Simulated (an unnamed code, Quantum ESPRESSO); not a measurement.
# CsPbCl3 (Pm-3m): Raman and infrared activity, part 2 of 3

Wanted: vibrational spectra of CsPbCl3 (Pm-3m) from linear and non-linear response.

Quantum ESPRESSO 8.0 development, patched; DFT LDA, scalar-relativistic, plane waves, PseudoDojo norm-conserving pseudopotentials.

So far. Step 2 (A probe with smearing): A gap of 1.7 eV opens on this mesh, so the crystal is taken as an insulator; the start stands at -1.1 GPa. Step 4 (Self-consistent run for the response): The cell stands at -0.024 GPa, close enough for phonons. The relaxed cell has a = 5.529 Å (conventional setting).

## 5. Zone-centre response

At q = 0 one unit cell holds all displacements; symmetry groups them into irreducible representations that are solved one by one. The response to a field gives ε∞ and the Born charges, which polar modes need. Third-order response adds the Raman tensors.

The input, ph.in:

```
phonons
 &inputph
    prefix='x',
    outdir='./tmp',
    fildyn='g.dyn',
    tr2_ph=1.0d-18,
    epsil=.true.,
    lraman=.true.,
    elop=.true.,
 /
0.000000000000 0.000000000000 0.000000000000
```

Command:

```sh
$ OMP_NUM_THREADS=1 mpirun -n 4 ph.x -nk 4 -in ph.in > ph.out
```

Output:

```text
[banners, grids, parts of the stress and lines that vanish by symmetry left out]
[banner, memory and clock lines left out]
Program PHONON v.8.0dev

[...]
(   1q-points):
[...]
Exchange-correlation= PW
                           (   1   4   0   0   0   0   0)
[...]
kinetic-energy cut-off    =      56.0000  Ry
     charge density cut-off    =     224.0000  Ry
     convergence threshold     =      1.0E-18
[...]
Exchange-correlation= PW
                           (   1   4   0   0   0   0   0)
[...]
q = (   0.0000000   0.0000000   0.0000000 )
     49 Sym.Ops. (with q -> -q+G )
     G cutoff =  619.4223  (  64493 G-vectors)     FFT grid: ( 50, 50, 50)
     number of k points=    10
[...]
Mode symmetry, O_h (m-3m)  point group:
[...]
Dielectric constant
[...]
End of electric fields calculation
          Dielectric constant in cartesian axis
          (       5.498824971       0.000000000       0.000000000 )
          (       0.000000000       5.498824971       0.000000000 )
          (       0.000000000       0.000000000       5.498824971 )
          Effective charges (d Force / dE) in cartesian axis without acoustic sum rule applied (asr)
           atom    1  Cs    Mean Z*:        1.31437
      Ex  (        1.31437        0.00000        0.00000 )
      Ey  (        0.00000        1.31437        0.00000 )
      Ez  (        0.00000        0.00000        1.31437 )
           atom    2  Pb    Mean Z*:        3.95765
      Ex  (        3.95765        0.00000        0.00000 )
      Ey  (        0.00000        3.95765        0.00000 )
      Ez  (        0.00000        0.00000        3.95765 )
           atom    3  Cl    Mean Z*:       -1.97320
      Ex  (       -0.53434        0.00000        0.00000 )
      Ey  (        0.00000       -0.53434        0.00000 )
      Ez  (        0.00000        0.00000       -4.85091 )
           atom    4  Cl    Mean Z*:       -1.97320
      Ex  (       -4.85091        0.00000        0.00000 )
      Ey  (        0.00000       -0.53434        0.00000 )
      Ez  (        0.00000        0.00000       -0.53434 )
           atom    5  Cl    Mean Z*:       -1.97320
      Ex  (       -0.53434        0.00000        0.00000 )
      Ey  (        0.00000       -4.85091        0.00000 )
      Ez  (        0.00000        0.00000       -0.53434 )
          Effective charges Sum: Mean:       -0.64757
[...]
Effective charges (d Force / dE) in cartesian axis with asr applied:
           atom    1  Cs    Mean Z*:        1.44388
[...]
atom    2  Pb    Mean Z*:        4.08717
[...]
atom    3  Cl    Mean Z*:       -1.84368
[...]
atom    4  Cl    Mean Z*:       -1.84368
[...]
atom    5  Cl    Mean Z*:       -1.84368
[...]
Dielectric constant from finite-differences
          (       5.498416935       0.000000000       0.000000000 )
          (       0.000000000       5.498416935       0.000000000 )
          (       0.000000000       0.000000000       5.498416935 )
[...]
(       0.000000000       0.000000000       0.000000000 )
          (       0.000000000       0.000000000      -0.000000000 )
          (       0.000000000       0.000000000       0.000000000 )
          (       0.000000000       0.000000000       0.000000000 )
          (       0.000000000       0.000000000       0.000000000 )
          (       0.000000000       0.000000000       0.000000000 )
          (       0.000000000       0.000000000       0.000000000 )
          (       0.000000000       0.000000000       0.000000000 )
[...]
(       0.000000000       0.000000000       0.000000000 )
          (       0.000000000       0.000000000       0.000000000 )
          (       0.000000000       0.000000000       0.000000000 )
          (       0.000000000       0.000000000       0.000000000 )
          (       0.000000000       0.000000000       0.000000000 )
[...]
Representation #   1 modes #   1   2   3
[...]
End of self-consistent calculation
     Convergence has been achieved
     Representation #   2 modes #   4   5   6
[...]
End of self-consistent calculation
     Convergence has been achieved
     Representation #   3 modes #   7   8   9
[...]
End of self-consistent calculation
     Convergence has been achieved
     Representation #   4 modes #  10  11  12
[...]
End of self-consistent calculation
     Convergence has been achieved
     Representation #   5 modes #  13  14  15
[...]
End of self-consistent calculation
     Convergence has been achieved
[...]
Dielectric constant in cartesian axis
          (       5.498824971       0.000000000       0.000000000 )
          (       0.000000000       5.498824971       0.000000000 )
          (       0.000000000       0.000000000       5.498824971 )
          Effective charges (d Force / dE) in cartesian axis without acoustic sum rule applied (asr)
           atom    1  Cs    Mean Z*:        1.31437
      Ex  (        1.31437        0.00000        0.00000 )
      Ey  (        0.00000        1.31437        0.00000 )
      Ez  (        0.00000        0.00000        1.31437 )
           atom    2  Pb    Mean Z*:        3.95765
      Ex  (        3.95765        0.00000        0.00000 )
      Ey  (        0.00000        3.95765        0.00000 )
      Ez  (        0.00000        0.00000        3.95765 )
           atom    3  Cl    Mean Z*:       -1.97320
      Ex  (       -0.53434        0.00000        0.00000 )
      Ey  (        0.00000       -0.53434        0.00000 )
      Ez  (        0.00000        0.00000       -4.85091 )
           atom    4  Cl    Mean Z*:       -1.97320
      Ex  (       -4.85091        0.00000        0.00000 )
      Ey  (        0.00000       -0.53434        0.00000 )
      Ez  (        0.00000        0.00000       -0.53434 )
           atom    5  Cl    Mean Z*:       -1.97320
      Ex  (       -0.53434        0.00000        0.00000 )
      Ey  (        0.00000       -4.85091        0.00000 )
      Ez  (        0.00000        0.00000       -0.53434 )
          Effective charges Sum: Mean:       -0.64757
[...]
Effective charges (d Force / dE) in cartesian axis with asr applied:
           atom    1  Cs    Mean Z*:        1.44388
[...]
atom    2  Pb    Mean Z*:        4.08717
[...]
atom    3  Cl    Mean Z*:       -1.84368
[...]
atom    4  Cl    Mean Z*:       -1.84368
[...]
atom    5  Cl    Mean Z*:       -1.84368
[...]
q = (    0.000000000   0.000000000   0.000000000 )
[...]
freq (    1) =      -1.119989 [THz] =     -37.358809 [cm-1]
     freq (    2) =      -1.119989 [THz] =     -37.358809 [cm-1]
     freq (    3) =      -1.119989 [THz] =     -37.358809 [cm-1]
     freq (    4) =      -1.013036 [THz] =     -33.791251 [cm-1]
     freq (    5) =      -1.013036 [THz] =     -33.791251 [cm-1]
     freq (    6) =      -1.013036 [THz] =     -33.791251 [cm-1]
     freq (    7) =       0.022393 [THz] =       0.746946 [cm-1]
     freq (    8) =       0.022393 [THz] =       0.746946 [cm-1]
     freq (    9) =       0.022393 [THz] =       0.746946 [cm-1]
     freq (   10) =       1.055787 [THz] =      35.217262 [cm-1]
     freq (   11) =       1.055787 [THz] =      35.217262 [cm-1]
     freq (   12) =       1.055787 [THz] =      35.217262 [cm-1]
     freq (   13) =       4.817144 [THz] =     160.682623 [cm-1]
     freq (   14) =       4.817144 [THz] =     160.682623 [cm-1]
     freq (   15) =       4.817144 [THz] =     160.682623 [cm-1]
[...]
Mode symmetry, O_h (m-3m)  point group:
     freq (   1-   3) =        -37.4  [cm-1]   --> T_1u G_15  G_4- I
     freq (   4-   6) =        -33.8  [cm-1]   --> T_2u G_25  G_5-
     freq (   7-   9) =          0.7  [cm-1]   --> T_1u G_15  G_4- I
     freq (  10-  12) =         35.2  [cm-1]   --> T_1u G_15  G_4- I
     freq (  13-  15) =        160.7  [cm-1]   --> T_1u G_15  G_4- I
```

Read from the output:

| Property | Result |
| --- | --- |
| miss of the charge sum rule | 0.6476 e |
| largest acoustic frequency at the zone centre before the sum rule | 0.75 cm⁻¹ |
| highest optical zone-centre mode (no LO-TO term) | 160.7 cm⁻¹ |
| lowest optical zone-centre mode | -37.36 cm⁻¹ |
| mean high-frequency dielectric constant | 5.499 |
| largest Born charge in size (third of the trace) | 3.958 e |

Born charge (rows field, columns displacement), before the sum rule (e), principal values of the symmetric part by kind of site:

```csv
atom,atoms with these values,low,middle,high,mean
Cs1,1,1.31,1.31,1.31,1.31
Pb2,1,3.96,3.96,3.96,3.96
Cl3,3,-4.85,-0.53,-0.53,-1.97
```

In full for Cl3:

```
-0.53  0.00  0.00
 0.00 -0.53  0.00
 0.00  0.00 -4.85
```

High-frequency dielectric tensor:

```
5.50 0.00 0.00
0.00 5.50 0.00
0.00 0.00 5.50
```

The acoustic modes at Γ come out as far as 0.8 cm⁻¹ from zero, where they should vanish, a small numerical error; the Born charges miss their sum rule by 0.65 e, too much: mesh or cutoff is short for the field response. The lowest optical mode is imaginary, 37i cm⁻¹, an instability at this level and on this k mesh.

## 6. Modes with the sum rule

A rigid shift of the crystal must cost nothing, but grids and finite bases break this; the acoustic sum rule is imposed before the matrix is diagonalised again. With Born charges the intensities follow; a static dielectric tensor has no meaning with imaginary modes.

The input, dynmat.in:

```
 &input
    fildyn='g.dyn',
    asr='simple',
    fileig='dynmat.eig',
    lperm=.true.,
 /
```

Command:

```sh
$ dynmat.x -in dynmat.in > dynmat.out
```

Output:

```text
[banner, memory and clock lines left out]
Program DYNMAT v.8.0dev

     Reading Dynamical Matrix from file g.dyn
     ...Force constants read
     ...epsilon and Z* read
     ...Raman cross sections read
     Warning: the effective charges add up to -0.6476, and the sum rule sets the sum to  0.0000.
     For an ion set tot_charge. Else the cell is too small or the k points are too few
     A direction for q was not specified:TO-LO splitting will be absent

     Polarizability (A^3 units)
     multiply by 0.400063 for Clausius-Mossotti correction (not under assume_isolated = 'mt')
        60.511861    0.000000    0.000000
         0.000000   60.511861    0.000000
         0.000000    0.000000   60.511861

     IR activities are in (D/A)^2/amu units

# mode   [cm-1]    [THz]      IR
    1    -37.36   -1.1201    0.4899
    2    -37.36   -1.1201    0.4899
    3    -37.36   -1.1201    0.4899
    4    -33.80   -1.0133    0.0000
    5    -33.80   -1.0133    0.0000
    6    -33.80   -1.0133    0.0000
    7     -0.00   -0.0000    0.0000
    8     -0.00   -0.0000    0.0000
    9      0.00    0.0000    0.0000
   10     35.21    1.0556    0.0684
   11     35.21    1.0556    0.0684
   12     35.21    1.0556    0.0684
   13    160.68    4.8170   16.3845
   14    160.68    4.8170   16.3845
   15    160.68    4.8170   16.3845

Electronic dielectric permittivity tensor (relative, adimensional)
         5.498825    0.000000    0.000000
         0.000000    5.498825    0.000000
         0.000000    0.000000    5.498825

 ... with zone-center polar mode contributions
        14.203111   -0.000000   -0.000000
        -0.000000   14.203111   -0.000000
        -0.000000   -0.000000   14.203111

[end of the log left out, with the tail of the file of modes that dynmat.x writes under the same name]
```

Unit eigenvectors of the mass-weighted matrix after the sum rule; no LO-TO term. The modes at Γ (shares of kinetic energy by element, %) (negative means imaginary):

```csv
mode,frequency (cm⁻¹),Cs %,Pb %,Cl %
1,-37.4,32,0,68
2,-37.4,32,0,68
3,-37.4,32,0,68
4,-33.8,0,0,100
5,-33.8,0,0,100
6,-33.8,0,0,100
7,0.0,30,46,24
8,0.0,30,46,24
9,0.0,30,46,24
10,35.2,38,40,22
11,35.2,38,40,22
12,35.2,38,40,22
13,160.7,0,14,86
14,160.7,0,14,86
15,160.7,0,14,86
```

Displacements in mode 3 (-37.4 cm⁻¹), the largest set to 1:
```
Cs1  0.11 -0.50  0.00
Pb2  0.00 -0.02  0.00
Cl3 -0.22  1.00  0.00
Cl4  0.01  1.00  0.00
Cl5 -0.22 -0.02  0.00
```

Displacements in mode 4 (-33.8 cm⁻¹), the largest set to 1:
```
Cs1  0.00  0.00  0.00
Pb2  0.00  0.00  0.00
Cl3  0.00  0.00  0.00
Cl4  0.00  0.00  1.00
Cl5  0.00  0.00 -1.00
```

Degenerate modes summed, no LO-TO term; imaginary modes left out. Infrared lines, with heights relative to the strongest:

```csv
position (cm⁻¹),lines merged,"IR intensity, relative"
35,3,0.4
161,3,100
```

The rule moves no optical mode by more than 0.1 cm⁻¹.

## 7. Sum rules set otherwise (asr crystal)

The rule can be imposed in more than one way; the choices should agree where the raw error is small.

The input, dynmat.in:

```
 &input
    fildyn='g.dyn',
    asr='crystal',
    fileig='dynmat.eig',
    lperm=.true.,
 /
```

Command:

```sh
$ dynmat.x -in dynmat.in > dynmat.out
```

Output:

```text
[banner, memory and clock lines left out]
Program DYNMAT v.8.0dev

     Reading Dynamical Matrix from file g.dyn
     ...Force constants read
     ...epsilon and Z* read
     ...Raman cross sections read
     Warning: the effective charges add up to -0.6476, and the sum rule sets the sum to  0.0000.
     For an ion set tot_charge. Else the cell is too small or the k points are too few
     Acoustic Sum Rule: || Z*(ASR) - Z*(orig)|| =    5.016036E-01
     Acoustic Sum Rule: ||dyn(ASR) - dyn(orig)||=    1.517484E-05
     A direction for q was not specified:TO-LO splitting will be absent

     Polarizability (A^3 units)
     multiply by 0.400063 for Clausius-Mossotti correction (not under assume_isolated = 'mt')
        60.511861    0.000000    0.000000
         0.000000   60.511861    0.000000
         0.000000    0.000000   60.511861

     IR activities are in (D/A)^2/amu units

# mode   [cm-1]    [THz]      IR
    1    -37.36   -1.1200    0.4900
    2    -37.36   -1.1200    0.4900
    3    -37.36   -1.1200    0.4900
    4    -33.79   -1.0130    0.0000
    5    -33.79   -1.0130    0.0000
    6    -33.79   -1.0130    0.0000
    7     -0.00   -0.0000    0.0000
    8      0.00    0.0000    0.0000
    9      0.00    0.0000    0.0000
   10     35.22    1.0559    0.0684
   11     35.22    1.0559    0.0684
   12     35.22    1.0559    0.0684
   13    160.68    4.8171   16.3844
   14    160.68    4.8171   16.3844
   15    160.68    4.8171   16.3844

Electronic dielectric permittivity tensor (relative, adimensional)
         5.498825    0.000000    0.000000
         0.000000    5.498825    0.000000
         0.000000    0.000000    5.498825

 ... with zone-center polar mode contributions
        14.201590    0.000000   -0.000000
         0.000000   14.201590   -0.000000
        -0.000000   -0.000000   14.201590

[end of the log left out, with the tail of the file of modes that dynmat.x writes under the same name]
```

Zone-centre frequencies as printed; negative means imaginary. Modes:

```csv
mode,frequency (cm⁻¹)
1,-37.36
2,-37.36
3,-37.36
4,-33.79
5,-33.79
6,-33.79
7,0
8,0
9,0
10,35.22
11,35.22
12,35.22
13,160.7
14,160.7
15,160.7
```

Against the first rule no mode moves by more than 0.1 cm⁻¹.

## 8. Sum rules set otherwise (asr no)

Without the rule the raw error of the acoustic modes shows.

The input, dynmat.in:

```
 &input
    fildyn='g.dyn',
    asr='no',
    fileig='dynmat.eig',
    lperm=.true.,
 /
```

Command:

```sh
$ dynmat.x -in dynmat.in > dynmat.out
```

Output:

```text
[banner, memory and clock lines left out]
Program DYNMAT v.8.0dev

     Reading Dynamical Matrix from file g.dyn
     ...Force constants read
     ...epsilon and Z* read
     ...Raman cross sections read
     A direction for q was not specified:TO-LO splitting will be absent

     Polarizability (A^3 units)
     multiply by 0.400063 for Clausius-Mossotti correction (not under assume_isolated = 'mt')
        60.511861    0.000000    0.000000
         0.000000   60.511861    0.000000
         0.000000    0.000000   60.511861

     IR activities are in (D/A)^2/amu units

# mode   [cm-1]    [THz]      IR
    1    -37.36   -1.1200    0.6219
    2    -37.36   -1.1200    0.6219
    3    -37.36   -1.1200    0.6219
    4    -33.79   -1.0130    0.0000
    5    -33.79   -1.0130    0.0000
    6    -33.79   -1.0130    0.0000
    7      0.75    0.0224    0.0217
    8      0.75    0.0224    0.0217
    9      0.75    0.0224    0.0217
   10     35.22    1.0558    0.0490
   11     35.22    1.0558    0.0490
   12     35.22    1.0558    0.0490
   13    160.68    4.8171   17.0373
   14    160.68    4.8171   17.0373
   15    160.68    4.8171   17.0373

Electronic dielectric permittivity tensor (relative, adimensional)
         5.498825    0.000000    0.000000
         0.000000    5.498825    0.000000
         0.000000    0.000000    5.498825

 ... with zone-center polar mode contributions
        14.323868    0.000000    0.000000
        -0.000000   14.323868   -0.000000
         0.000000   -0.000000   14.323868

[end of the log left out, with the tail of the file of modes that dynmat.x writes under the same name]
```

Zone-centre frequencies as printed; negative means imaginary. Modes:

```csv
mode,frequency (cm⁻¹)
1,-37.36
2,-37.36
3,-37.36
4,-33.79
5,-33.79
6,-33.79
7,0.75
8,0.75
9,0.75
10,35.22
11,35.22
12,35.22
13,160.7
14,160.7
15,160.7
```

Against the first rule no mode moves by more than 0.8 cm⁻¹.

## 9. The LO-TO splitting (1 0 0)

A longitudinal polar mode sets up a macroscopic field that stiffens it; the term hangs on the direction from which q goes to zero.

The input, dynmat.in:

```
 &input
    fildyn='g.dyn',
    asr='simple',
    fileig='dynmat.eig',
    q(1)=1.0,
    q(2)=0.0,
    q(3)=0.0,
 /
```

Command:

```sh
$ dynmat.x -in dynmat.in > dynmat.out
```

Output:

```text
[banner, memory and clock lines left out]
Program DYNMAT v.8.0dev

     Reading Dynamical Matrix from file g.dyn
     ...Force constants read
     ...epsilon and Z* read
     ...Raman cross sections read
     Warning: the effective charges add up to -0.6476, and the sum rule sets the sum to  0.0000.
     For an ion set tot_charge. Else the cell is too small or the k points are too few

     Polarizability (A^3 units)
     multiply by 0.400063 for Clausius-Mossotti correction (not under assume_isolated = 'mt')
        60.511861    0.000000    0.000000
         0.000000   60.511861    0.000000
         0.000000    0.000000   60.511861

     IR activities are in (D/A)^2/amu units

# mode   [cm-1]    [THz]      IR
    1    -37.36   -1.1201    0.4899
    2    -37.36   -1.1201    0.4899
    3    -33.80   -1.0133    0.0000
    4    -33.80   -1.0133    0.0000
    5    -33.80   -1.0133    0.0000
    6    -30.69   -0.9202    0.0786
    7      0.00    0.0000    0.0000
    8      0.00    0.0000    0.0000
    9      0.00    0.0000    0.0000
   10     35.21    1.0556    0.0684
   11     35.21    1.0556    0.0684
   12     36.25    1.0867    0.0151
   13    160.68    4.8170   16.3845
   14    160.68    4.8170   16.3845
   15    253.32    7.5942   16.8491

[end of the log left out, with the tail of the file of modes that dynmat.x writes under the same name]
```

Numbers from this step:

- highest mode moved by the LO-TO term: 253.3 cm⁻¹

Zone-centre frequencies as printed; negative means imaginary. Modes:

```csv
mode,frequency (cm⁻¹)
1,-37.36
2,-37.36
3,-33.8
4,-33.8
5,-33.8
6,-30.69
7,0
8,0
9,0
10,35.21
11,35.21
12,36.25
13,160.7
14,160.7
15,253.3
```

The field moves 3 modes; the highest of them now lies at 253 cm⁻¹, where the highest that moved away lay at 161.

[end of part 2 of 3]

[Host names and launcher messages were left out of these logs when they were recorded.]

[Logs are printed without paths, hosts, clocks, repeated set-up lines and the standing remarks that a program may print on its own settings, such as how far it seeks lower states.]

[Hosts, paths, dates, database ids (printed as entryN), source tags and the programs' standing remarks are cut or masked in the printed files.]
